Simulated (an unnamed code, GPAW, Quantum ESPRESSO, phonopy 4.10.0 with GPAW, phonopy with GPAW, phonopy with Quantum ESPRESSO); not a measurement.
# Li3Si (Pm-3m): what a setting does to phonons from forces, part 2 of 2

Which setting is enough for the force constants of Li3Si (Pm-3m)?

Quantum ESPRESSO 7.5; DFT LDA, scalar-relativistic, plane waves, JTH PAW pseudopotentials (first level; the others are named where they enter).

So far. Step 5 (From forces to phonons, Quantum ESPRESSO LDA (own cell)): The lowest optical mode at Γ lies at 266 cm⁻¹. Step 7 (Forces on displaced atoms, basis sz(dzp)): The largest force components lie between 0.061 and 0.10 eV/Å.

The structure was built from a prototype and need not be the compound's stable phase.

## 8. Force constants by phonopy, basis sz(dzp)

Level of this step: DFT LDA, scalar-relativistic, numerical atomic orbitals (sz(dzp)), GPAW PAW setups (phonopy 4.10.0 with GPAW).

phonons.py reads:

```python
import numpy as np
import phonopy

ph = phonopy.load('phonopy_disp.yaml', produce_fc=False, is_nac=False)
f = np.load('forces.npy')
ph.forces = f - f.mean(axis=1, keepdims=True)
ph.produce_force_constants()
ph.symmetrize_force_constants()
ph.run_qpoints([[0, 0, 0]])
print('THz', np.round(ph.qpoints.frequencies[0], 3))
ph.set_irreps([0, 0, 0], degeneracy_tolerance=0.05)
ph.show_irreps()
```

Run with:

```
$ python phonons.py
```

The log of the run:

```text
THz [-0.     0.     0.     9.235  9.235  9.235 10.537 10.537 10.537 16.474
 16.474 16.474]

-------------------------------
  Irreducible representations
-------------------------------
q-point: [0. 0. 0.]
Point group: m-3m
Point group at q-point: m-3m

Original rotation matrices:

     1         2         3         4         5         6
 --------  --------  --------  --------  --------  --------
  1  0  0  -1  0  0   0 -1  0   0  1  0  -1  0  0   1  0  0
  0  1  0   0 -1  0   1  0  0  -1  0  0   0 -1  0   0  1  0
  0  0  1   0  0 -1   0  0  1   0  0 -1   0  0  1   0  0 -1

     7         8         9        10        11        12
 --------  --------  --------  --------  --------  --------
[...]
13        14        15        16        17        18
 --------  --------  --------  --------  --------  --------
[...]
37        38        39        40        41        42
[...]
43        44        45        46        47        48
[...]
Transformation matrix:

 1.000  0.000  0.000
 0.000  1.000  0.000
 0.000  0.000  1.000
[...]
C4^2       sgh       C2        sgd       C3        S6
[...]
C2        sgd       C3        S6        C4        S4
[...]
C3        S6        C2        sgd       C3        S6
[...]
C4        S4        C3        S6        C4        S4
[...]
C3        S6        C2        sgd       C3        S6
 --------  --------  --------  --------  --------  --------
[...]
C2        sgd       C3        S6        C4        S4
 --------  --------  --------  --------  --------  --------
[...]
0  0 -1   0  0  1   0  0 -1   0  0  1   0  0 -1   0  0  1
  0 -1  0   0  1  0  -1  0  0   1  0  0   0  1  0   0 -1  0

Character table:

  1 (  -0.000): T1u
    ( 3,   0.0) ( 3, 180.0) ( 1,   0.0) ( 1, 180.0) ( 1, 180.0) ( 1,   0.0)
    ( 1,   0.0) ( 1, 180.0) ( 1, 180.0) ( 1,   0.0) ( 1, 180.0) ( 1,   0.0)
    ( 1, 180.0) ( 1,   0.0) ( 1, 180.0) ( 1,   0.0) ( 0,   0.0) ( 0,   0.0)
[...]
4 (   9.235): T1u
[...]
7 (  10.537): T2u
[...]
10 (  16.474): T1u
[...]
( 0,   0.0) ( 0,   0.0) ( 1, 180.0) ( 1,   0.0) ( 0,   0.0) ( 0,   0.0)
    ( 1, 180.0) ( 1,   0.0) ( 0,   0.0) ( 0,   0.0) ( 1,   0.0) ( 1, 180.0)
```

The highest optical mode goes from 452 cm⁻¹ in the first run to 550 cm⁻¹ in the same cell.

## 9. The two compared: Quantum ESPRESSO LDA JTH PAW 50 (own cell) and GPAW LDA sz(dzp)

Both runs label their modes, so like is set beside like.

Numbers from this step:

```
root-mean-square difference : 61.64 cm⁻¹
largest difference          : 97.93 cm⁻¹
```

Optical modes, paired by symmetry label. Frequencies side by side, by row:

```tsv
q (reciprocal lattice)	mode	Quantum ESPRESSO LDA JTH PAW 50 (own cell) (cm⁻¹)	GPAW LDA sz(dzp) (cm⁻¹)
0 0 0	4	266.4	308.1
0 0 0	5	266.4	308.1
0 0 0	6	266.4	308.1
0 0 0	7	342.7	351.5
0 0 0	8	342.7	351.5
0 0 0	9	342.7	351.5
0 0 0	10	451.6	549.5
0 0 0	11	451.6	549.5
0 0 0	12	451.6	549.5
```

The largest difference on the solved modes is 97.9 cm⁻¹, 22 % of the first level's highest frequency, on a mode that goes from 452 to 550 cm⁻¹.

## 10. Displaced cells, basis szp(dzp)

Atomic orbitals (szp(dzp)) on a grid make a smaller and less complete basis than plane waves.

This step: DFT LDA, scalar-relativistic, numerical atomic orbitals (szp(dzp)), GPAW PAW setups (GPAW 26.7.0).

forces.py reads:

```python
import os
import numpy as np
from ase.io import read, write
from gpaw import GPAW, FermiDirac
from glob import glob
from ase.parallel import parprint, world

def calculator(label):
    return GPAW(mode='lcao', basis='szp(dzp)', h=0.14, xc='LDA', kpts={'size': (12, 12, 12), 'gamma': True},
                occupations=FermiDirac(0.1), convergence={'density': 1e-7}, maxiter=200, txt=label + '.txt')

forces = []
for name in sorted(glob('POSCAR-*')):
    atoms = read(name, format='vasp')
    atoms.calc = calculator(name.replace('POSCAR', 'disp'))
    forces.append(atoms.get_forces())
    parprint(name, 'energy', round(atoms.get_potential_energy(), 6), 'eV  largest force', round(float(abs(forces[-1]).max()), 5), 'eV/A', flush=True)
if world.rank == 0:
    np.save('forces.npy', np.array(forces))
```

POSCAR reads:

```
Si Li
 1.0000000000000000
     3.8519061000000017    0.0000000000000000    0.0000000000000000
     0.0000000000000000    3.8519061000000017    0.0000000000000000
     0.0000000000000000    0.0000000000000000    3.8519061000000017
 Si  Li 
   1   3
Direct
  0.0000000000000000  0.0000000000000000  0.0000000000000000
  0.0000000000000000  0.5000000000000000  0.5000000000000000
  0.5000000000000000  0.0000000000000000  0.5000000000000000
  0.5000000000000000  0.5000000000000000  0.0000000000000000
```

displace.py reads:

```python
import phonopy
from phonopy.interface.calculator import read_crystal_structure, write_supercells_with_displacements

cell, info = read_crystal_structure('POSCAR', interface_mode='vasp')
ph = phonopy.Phonopy(cell, supercell_matrix=[1, 1, 1], primitive_matrix='P')
ph.generate_displacements(distance=0.02)
write_supercells_with_displacements('vasp', ph.supercell, ph.supercells_with_displacements)
ph.save('phonopy_disp.yaml')
print(len(ph.supercells_with_displacements), 'displaced supercells of', len(ph.supercell), 'atoms')
```

Run with:

```
$ python displace.py
$ mpirun -n 2 gpaw python forces.py
```

The log of the run:

```text

```

The run was cut off at its time limit.

The time allotted to this level ran out, so this level gives no phonons.

## 11. Forces on displaced atoms, basis dz(dzp)

Atomic orbitals (dz(dzp)) on a grid make a smaller and less complete basis than plane waves.

This step: DFT LDA, scalar-relativistic, numerical atomic orbitals (dz(dzp)), GPAW PAW setups (GPAW 26.7.0).

forces.py: that of step 10 with these lines changed.

```diff
@@ -8,3 +8,3 @@
 def calculator(label):
-    return GPAW(mode='lcao', basis='szp(dzp)', h=0.14, xc='LDA', kpts={'size': (12, 12, 12), 'gamma': True},
+    return GPAW(mode='lcao', basis='dz(dzp)', h=0.14, xc='LDA', kpts={'size': (12, 12, 12), 'gamma': True},
                 occupations=FermiDirac(0.1), convergence={'density': 1e-7}, maxiter=200, txt=label + '.txt')
```

POSCAR is that of step 10.

displace.py is that of step 10.

The log of the run:

```text
POSCAR-001 energy -11.087587 eV  largest force 0.11321 eV/A
```

The run was cut off at its time limit.

The time allotted to this level ran out, so this level gives no phonons.

## 12. The ladder

Results are set side by side.

Optical modes at the zone centre, no LO-TO term. Levels:

```tsv
level	volume (Å³/atom)	highest (cm⁻¹)	median (cm⁻¹)	lowest optical (cm⁻¹)	imaginary modes
Quantum ESPRESSO LDA JTH PAW 50 (own cell)	14.29	451.6	342.7	266.4	0
GPAW LDA sz(dzp)	14.29	549.5	351.5	308.1	0
```

The highest mode spans 451.6 to 549.5 cm⁻¹ over the rows.

## 13. Outcome

```json
{"space group after relaxation": "Pm-3m", "highest and lowest optical mode, Quantum ESPRESSO LDA JTH PAW 50 (own cell)": "452 and 266 cm⁻¹", "highest and lowest optical mode, GPAW LDA sz(dzp)": "550 and 308 cm⁻¹", "highest optical zone-centre mode (no LO-TO term) (first level)": "451.6 cm⁻¹"}
```

No other member stays within 5 cm⁻¹ of the first run. With Quantum ESPRESSO LDA the optical modes of Li3Si at the zone centre run from 266 to 452 cm⁻¹, so it is stable at Γ. No row of the table has an imaginary mode at the zone centre; other wavevectors were not solved. All members share one cell. These are harmonic frequencies at zero temperature: anharmonic shifts and linewidths and thermal expansion are left out. In a metal the frequencies hang on the k mesh and the smearing, most of all near Kohn anomalies. The runs are without spin polarisation, although the cell has an odd electron count or an open d or f shell, so a magnetic state was not tested. The unnamed code's run uses PAW files made for PBE under another functional. The structure is a hypothetical one, built on a prototype. The electrons are smeared by 0.1 eV in the forces, which acts like an electron temperature; in a metal or semimetal, modes can move by several per cent with it and with the k mesh.

[Host names and launcher messages were left out of these logs when they were recorded.]

[Logs are printed without paths, hosts, clocks, repeated set-up lines and the standing remarks that a program may print on its own settings, such as how far it seeks lower states.]

[Hosts, paths, dates, database ids (printed as entryN), source tags and the programs' standing remarks are cut or masked in the printed files.]
